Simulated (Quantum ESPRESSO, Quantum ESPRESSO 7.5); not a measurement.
## W chain with a N atom on top of one atom: ballistic transmission

How well does the junction conduct in the ballistic limit? It is: W chain with a N atom on top of one atom.

Method: plane-wave DFT, PBE, JTH PAW pseudopotentials, in Quantum ESPRESSO 7.5.

**1. The starting structure**

The cell holds 16 atoms: 15 W and 1 N. Cell: a = 7.500 Å, b = 7.500 Å, c = 33.750 Å, α = 90.0°, β = 90.0°, γ = 90.0°. Regions: left lead, 7 atoms (7 W); channel, 2 atoms (1 W and 1 N); right lead, 7 atoms (7 W). Vacuum lies along a and b. The structure is stacked along c, and the current runs across the ab planes.

This run has no spin polarisation although its electron count is odd. A spin-polarised state was not tried and may lie lower.

**2. SCF with pw.x**

One periodic cell holds a stretch of lead, the junction and more lead; the atoms stay as built.

scf.in reads:

```
&control
  prefix = 'scf'
  outdir = './out'
  pseudo_dir = './pseudo'
  calculation = 'scf'
  tprnfor = .true.
/
&system
  ibrav = 0
  nat = 16
  ntyp = 2
  ecutwfc = 45
  ecutrho = 360
  occupations = 'smearing'
  smearing = 'mv'
  degauss = 0.01
/
&electrons
  conv_thr = 1e-07
  mixing_beta = 0.25
  electron_maxstep = 120
  mixing_mode = 'local-TF'
/
ATOMIC_SPECIES
  W   183.8400  W.GGA_PBE-JTH.UPF
  N   14.0070  N.GGA_PBE-JTH.UPF
CELL_PARAMETERS angstrom
  7.50000000000000 0.00000000000000 0.00000000000000
  0.00000000000000 7.50000000000000 0.00000000000000
  0.00000000000000 0.00000000000000 33.75000000000000
ATOMIC_POSITIONS crystal
  W   0.500000000000 0.500000000000 0.000000000000
  W   0.500000000000 0.500000000000 0.066666666667
  W   0.500000000000 0.500000000000 0.133333333333
  W   0.500000000000 0.500000000000 0.200000000000
  W   0.500000000000 0.500000000000 0.266666666667
  W   0.500000000000 0.500000000000 0.333333333333
  W   0.500000000000 0.500000000000 0.400000000000
  W   0.500000000000 0.500000000000 0.466666666667
  N   0.716506667000 0.500000000000 0.466666666667
  W   0.500000000000 0.500000000000 0.533333333333
  W   0.500000000000 0.500000000000 0.600000000000
  W   0.500000000000 0.500000000000 0.666666666667
  W   0.500000000000 0.500000000000 0.733333333333
  W   0.500000000000 0.500000000000 0.800000000000
  W   0.500000000000 0.500000000000 0.866666666667
  W   0.500000000000 0.500000000000 0.933333333333
K_POINTS automatic
  1 1 3 0 0 0
```

Run with:

```sh
$ OMP_NUM_THREADS=1 mpirun -n 4 pw.x -nk 1 -in scf.in > scf.out
```

The program printed:

```text
Program PWSCF v.7.5 starts
[citation notice left out]

     Parallel version (MPI & OpenMP), running on       4 processor cores
     Number of MPI processes:                 4
     Threads/MPI process:                     1

     MPI processes distributed on     1 nodes
[...]
Current dimensions of program PWSCF are:
     Max number of different atomic species (ntypx) = 10
     Max number of k-points (npk) =  40000
     Max angular momentum in pseudopotentials (lmaxx) =  4
     file W.GGA_PBE-JTH.UPF: wavefunction(s)  5S 6S 5P 6P 5D 0D renormalized
     file N.GGA_PBE-JTH.UPF: wavefunction(s)  0S 0P renormalized
     Message from routine setup:
     using ibrav=0 with symmetry is DISCOURAGED, use correct ibrav instead

     R & G space division:  proc/nbgrp/npool/nimage =       4
     Subspace diagonalization in iterative solution of the eigenvalue problem:
     a serial algorithm will be used

     Parallelization info
     --------------------
     sticks:   dense  smooth     PW     G-vecs:    dense   smooth      PW
     Min        1438     719    181               369386   130595   16565
     Max        1439     720    182               369399   130608   16578
     Sum        5753    2877    725              1477561   522405   66285

     Using Slab Decomposition

     bravais-lattice index     =            0
     lattice parameter (alat)  =      14.1729  a.u.
     unit-cell volume          =   12811.2913 (a.u.)^3
     number of atoms/cell      =           16
     number of atomic types    =            2
     number of electrons       =       215.00
     number of Kohn-Sham states=          130
     kinetic-energy cutoff     =      45.0000  Ry
     charge density cutoff     =     360.0000  Ry
     scf convergence threshold =      1.0E-07
     mixing beta               =       0.2500
     number of iterations used =            8  local-TF  mixing
     Exchange-correlation= SLA PW PBX PBC
                           (   1   4   3   4   0   0   0)

     celldm(1)=  14.172946  celldm(2)=   0.000000  celldm(3)=   0.000000
     celldm(4)=   0.000000  celldm(5)=   0.000000  celldm(6)=   0.000000

     crystal axes: (cart. coord. in units of alat)
               a(1) = (   1.000000   0.000000   0.000000 )
               a(2) = (   0.000000   1.000000   0.000000 )
               a(3) = (   0.000000   0.000000   4.500000 )

     reciprocal axes: (cart. coord. in units 2 pi/alat)
               b(1) = (  1.000000  0.000000  0.000000 )
               b(2) = (  0.000000  1.000000  0.000000 )
               b(3) = (  0.000000  0.000000  0.222222 )

     PseudoPot. # 1 for W  read from file:
     ./pseudo/W.GGA_PBE-JTH.UPF
     Pseudo is Projector augmented-wave + core cor, Zval = 14.0
     Generated using ATOMPAW code
     Shape of augmentation charge: BESSEL
     Using radial grid of 1121 points,  6 beta functions with:
                l(1) =   0
                l(2) =   0
                l(3) =   1
                l(4) =   1
                l(5) =   2
                l(6) =   2
     Q(r) pseudized with 0 coefficients

     PseudoPot. # 2 for N  read from file:
     ./pseudo/N.GGA_PBE-JTH.UPF
     Pseudo is Projector augmented-wave + core cor, Zval =  5.0
     Generated using ATOMPAW code
     Shape of augmentation charge: SINC**2
     Using radial grid of  933 points,  4 beta functions with:
                l(1) =   0
                l(2) =   0
                l(3) =   1
                l(4) =   1
     Q(r) pseudized with 0 coefficients

     atomic species   valence    mass     pseudopotential
     W                14.00   183.84000     W ( 1.00)
     N                 5.00    14.00700     N ( 1.00)

      2 Sym. Ops. (no inversion) found

   Cartesian axes

     site n.     atom                  positions (alat units)
         1        W      tau(   1) = (   0.5000000   0.5000000   0.0000000  )
         2        W      tau(   2) = (   0.5000000   0.5000000   0.3000000  )
         3        W      tau(   3) = (   0.5000000   0.5000000   0.6000000  )
         4        W      tau(   4) = (   0.5000000   0.5000000   0.9000000  )
         5        W      tau(   5) = (   0.5000000   0.5000000   1.2000000  )
         6        W      tau(   6) = (   0.5000000   0.5000000   1.5000000  )
         7        W      tau(   7) = (   0.5000000   0.5000000   1.8000000  )
         8        W      tau(   8) = (   0.5000000   0.5000000   2.1000000  )
         9        N      tau(   9) = (   0.7165067   0.5000000   2.1000000  )
        10        W      tau(  10) = (   0.5000000   0.5000000   2.4000000  )
        11        W      tau(  11) = (   0.5000000   0.5000000   2.7000000  )
        12        W      tau(  12) = (   0.5000000   0.5000000   3.0000000  )
        13        W      tau(  13) = (   0.5000000   0.5000000   3.3000000  )
        14        W      tau(  14) = (   0.5000000   0.5000000   3.6000000  )
        15        W      tau(  15) = (   0.5000000   0.5000000   3.9000000  )
        16        W      tau(  16) = (   0.5000000   0.5000000   4.2000000  )

     number of k points=     2  Marzari-Vanderbilt smearing, width (Ry)=  0.0100
                       cart. coord. in units 2pi/alat
        k(    1) = (   0.0000000   0.0000000   0.0000000), wk =   0.6666667
        k(    2) = (   0.0000000   0.0000000   0.0740741), wk =   1.3333333

     Dense  grid:  1477561 G-vectors     FFT dimensions: (  90,  90, 400)

     Smooth grid:   522405 G-vectors     FFT dimensions: (  64,  64, 288)

     Estimated max dynamical RAM per process >       1.64 GB

     Estimated total dynamical RAM >       6.57 GB

     Check: negative core charge=   -0.000004

     Initial potential from superposition of free atoms

     starting charge     214.9916, renormalised to     215.0000

     negative rho (up, down):  2.555E-06 0.000E+00
     Starting wfcs are  278 randomized atomic wfcs
     Checking if some PAW data can be deallocated...

     total cpu time spent up to now is       11.7 secs

     per-process dynamical memory:   332.4 Mb

     Self-consistent Calculation

     iteration #  1     ecut=    45.00 Ry     beta= 0.25
     Davidson diagonalization with overlap
     ethr =  1.00E-02,  avg # of iterations =  2.0

     total cpu time spent up to now is       26.9 secs

     total energy              =  -11426.23963872 Ry
     estimated scf accuracy    <       3.19172843 Ry

     iteration #  2     ecut=    45.00 Ry     beta= 0.25
[...]
total energy              =  -11425.89449252 Ry
     estimated scf accuracy    <       1.96015572 Ry

[...]
total energy              =  -11425.76049257 Ry
     estimated scf accuracy    <       0.00295378 Ry

     iteration # 10     ecut=    45.00 Ry     beta= 0.25
[...]
total energy              =  -11425.76083930 Ry
     estimated scf accuracy    <       0.00127059 Ry

     iteration # 11     ecut=    45.00 Ry     beta= 0.25
[...]
total energy              =  -11425.76128369 Ry
     estimated scf accuracy    <       0.00062995 Ry

     iteration # 12     ecut=    45.00 Ry     beta= 0.25
[...]
total energy              =  -11425.76135950 Ry
     estimated scf accuracy    <       0.00008284 Ry

     iteration # 13     ecut=    45.00 Ry     beta= 0.25
[...]
total energy              =  -11425.76138715 Ry
     estimated scf accuracy    <       0.00004868 Ry

     iteration # 14     ecut=    45.00 Ry     beta= 0.25
[...]
total energy              =  -11425.76141792 Ry
     estimated scf accuracy    <       0.00002461 Ry

     iteration # 15     ecut=    45.00 Ry     beta= 0.25
[...]
negative rho (up, down):  3.383E-08 0.000E+00

[...]
total energy              =  -11425.76142979 Ry
     estimated scf accuracy    <       0.00001033 Ry

     iteration # 16     ecut=    45.00 Ry     beta= 0.25
[...]
negative rho (up, down):  5.174E-08 0.000E+00

[...]
total energy              =  -11425.76142985 Ry
     estimated scf accuracy    <       0.00000404 Ry

     iteration # 17     ecut=    45.00 Ry     beta= 0.25
[...]
negative rho (up, down):  2.806E-08 0.000E+00

[...]
total energy              =  -11425.76143033 Ry
     estimated scf accuracy    <       0.00000306 Ry

     iteration # 18     ecut=    45.00 Ry     beta= 0.25
[...]
negative rho (up, down):  1.199E-08 0.000E+00

[...]
total energy              =  -11425.76143056 Ry
     estimated scf accuracy    <       0.00000158 Ry

     iteration # 19     ecut=    45.00 Ry     beta= 0.25
[...]
total energy              =  -11425.76143091 Ry
     estimated scf accuracy    <       0.00000077 Ry

     iteration # 20     ecut=    45.00 Ry     beta= 0.25
[...]
total energy              =  -11425.76143104 Ry
     estimated scf accuracy    <       0.00000025 Ry

     iteration # 21     ecut=    45.00 Ry     beta= 0.25
[...]
total energy              =  -11425.76143112 Ry
     estimated scf accuracy    <       0.00000021 Ry

     iteration # 22     ecut=    45.00 Ry     beta= 0.25
[...]
End of self-consistent calculation

          k = 0.0000 0.0000 0.0000 ( 65237 PWs)   bands (ev):

   -75.3477 -75.3049 -75.3028 -75.2558 -75.2381 -75.1785 -75.1212 -75.0486
   -75.0026 -74.9157 -74.9011 -74.8331 -74.8246 -74.7841 -74.7829 -41.5093
   -41.4602 -41.1831 -41.1601 -40.5913 -40.5887 -40.0108 -39.8136 -39.7954
   -39.6021 -39.5761 -39.5742 -39.5694 -39.5682 -39.5302 -39.5228 -39.5149
   -39.4996 -39.4480 -39.4434 -39.4374 -39.3803 -39.3569 -39.2999 -39.2980
   -39.2365 -39.2245 -39.1518 -39.1510 -39.1276 -39.0997 -39.0649 -39.0628
   -39.0436 -39.0307 -39.0128 -39.0124 -38.9749 -38.9353 -38.8985 -38.0925
   -38.0876 -37.5014 -37.4763 -37.2644 -14.6138  -6.6654  -6.4197  -6.1796
    -6.1057  -4.9809  -4.7922  -4.7862  -4.7502  -4.7473  -4.6903  -4.5418
    -4.3512  -4.3484  -4.3132  -4.1983  -3.8286  -3.5972  -3.5205  -3.4909
    -3.4837  -3.4746  -3.3727  -3.0967  -3.0335  -3.0160  -2.8278  -2.6889
    -2.3678  -2.3484  -2.3347  -2.0912  -2.0589  -2.0393  -2.0105  -1.9971
    -1.9943  -1.9780  -1.9431  -1.8746  -1.8326  -1.7778  -1.7382  -1.5372
    -1.5277  -1.5130  -1.3521  -1.3311  -1.1858  -1.1398  -1.0466  -1.0356
    -1.0349  -0.9611  -0.8745  -0.8574  -0.8523  -0.5567  -0.5469  -0.3652
    -0.2716  -0.2141  -0.0930  -0.0779   0.0634   0.0834   0.1083   0.1109
     0.1855   0.2047

          k = 0.0000 0.0000 0.0741 ( 65260 PWs)   bands (ev):

   -75.3476 -75.3116 -75.2905 -75.2702 -75.2230 -75.1891 -75.1122 -75.0592
   -74.9918 -74.9332 -74.8806 -74.8516 -74.8091 -74.7937 -74.7783 -41.5258
   -41.4108 -41.3054 -41.0055 -40.8106 -40.3467 -40.0825 -40.0101 -39.6016
   -39.5809 -39.5781 -39.5652 -39.5538 -39.5473 -39.5316 -39.5241 -39.4982
   -39.4818 -39.4729 -39.4490 -39.4196 -39.3725 -39.3644 -39.3053 -39.2960
   -39.2293 -39.2284 -39.2092 -39.1653 -39.1470 -39.1118 -39.1026 -39.0773
   -39.0601 -39.0350 -39.0318 -39.0156 -39.0120 -38.9747 -38.6271 -38.3494
   -37.8562 -37.6535 -37.3684 -37.2882 -14.6138  -6.6123  -6.4466  -6.3928
    -5.7600  -5.2801  -4.9808  -4.8227  -4.7424  -4.6703  -4.5833  -4.5216
    -4.3464  -4.2587  -4.0974  -4.0265  -3.9055  -3.8184  -3.5946  -3.5164
    -3.4746  -3.3677  -3.3078  -3.1677  -3.1495  -2.8845  -2.7995  -2.7664
    -2.6010  -2.4708  -2.2765  -2.1394  -2.0859  -2.0601  -2.0179  -1.9919
    -1.9333  -1.9087  -1.8819  -1.7959  -1.7252  -1.6569  -1.6155  -1.5464
    -1.5384  -1.4959  -1.4071  -1.3264  -1.2640  -1.2511  -1.1171  -1.1152
    -0.9357  -0.8468  -0.8434  -0.6491  -0.6112  -0.5604  -0.5388  -0.4407
    -0.3633  -0.3161  -0.3131  -0.2308  -0.1629  -0.0226  -0.0139   0.1759
     0.1839   0.2097

     the Fermi energy is    -1.3343 ev

!    total energy              =  -11425.76143116 Ry
     total all-electron energy =    -11425.761431 Ry
     estimated scf accuracy    <       0.00000003 Ry
     smearing contrib. (-TS)   =       0.00326207 Ry
     internal energy E=F+TS    =  -11425.76469323 Ry

     The total energy is F=E-TS. E is the sum of the following terms:
     one-electron contribution =   -2835.79680284 Ry
     hartree contribution      =    1472.82880022 Ry
     xc contribution           =    -426.96730314 Ry
     ewald contribution        =    -286.01273697 Ry
     one-center paw contrib.   =   -9349.81665050 Ry

     convergence has been achieved in  22 iterations

     Forces acting on atoms (cartesian axes, Ry/au):

     atom    1 type  1   force =    -0.00004722    0.00000000    0.00526437
     atom    2 type  1   force =    -0.00028857    0.00000000   -0.00709073
     atom    3 type  1   force =     0.00004997    0.00000000    0.00728118
     atom    4 type  1   force =     0.00030332    0.00000000   -0.00129572
     atom    5 type  1   force =    -0.00055321    0.00000000   -0.01698639
     atom    6 type  1   force =    -0.00054849    0.00000000    0.05932429
     atom    7 type  1   force =     0.01858046    0.00000000   -0.17040492
     atom    8 type  1   force =    -0.28873426    0.00000000    0.00001679
     atom    9 type  2   force =     0.25378688    0.00000000    0.00006213
     atom   10 type  1   force =     0.01855798    0.00000000    0.17033257
     atom   11 type  1   force =    -0.00059508    0.00000000   -0.05926477
     atom   12 type  1   force =    -0.00055712    0.00000000    0.01702972
     atom   13 type  1   force =     0.00028368    0.00000000    0.00125448
     atom   14 type  1   force =     0.00004206    0.00000000   -0.00735345
     atom   15 type  1   force =    -0.00026964    0.00000000    0.00706617
     atom   16 type  1   force =    -0.00001076    0.00000000   -0.00523573

     Total force =     0.463026     Total SCF correction =     0.000369

[...]
=------------------------------------------------------------------------------=
   JOB DONE.
=------------------------------------------------------------------------------=
```

Run time: 6.3 min. Hardware: 4 MPI ranks of Arm Neoverse V1, shared host; peak memory 6.4 GiB; 25 min of CPU time.

Read from the output:

- free energy: -155455.4037 eV
- Fermi energy: -1.334 eV

The program's own clock; routines nest. Time by routine:

```csv
routine,wall time (s),calls
PWSCF,379,1
electrons,361.4,1
c_bands,218.4,22
cegterg,214.6,44
h_psi,107.3,235
sum_band,64.36,22
fftw,61.51,31844
vloc_psi,57.54,235
newd,39.41,23
calbec,36.75,287
h_psi:calbec,24.38,235
add_vuspsi,24.08,235
s_psi,23.95,235
PAW_pot,17.58,23
```

The run needed 22 iterations to bring the estimated error under 1e-07 Ry; the largest force on any atom, held or free, is 7.42 eV/Å.

[end of part 1 of 3]

[Logs are printed without paths, hosts, clocks, repeated set-up lines and the standing remarks that a program may print on its own settings, such as how far it seeks lower states.]

[Hosts, paths, dates, database ids (printed as entryN), source tags and the programs' standing remarks are cut or masked in the printed files.]

[Maps of the electrostatic potential energy from the unnamed code leave out the sawtooth potential of an applied field or a dipole correction, so their vacuum need not be flat; planar profiles and work functions include it.]
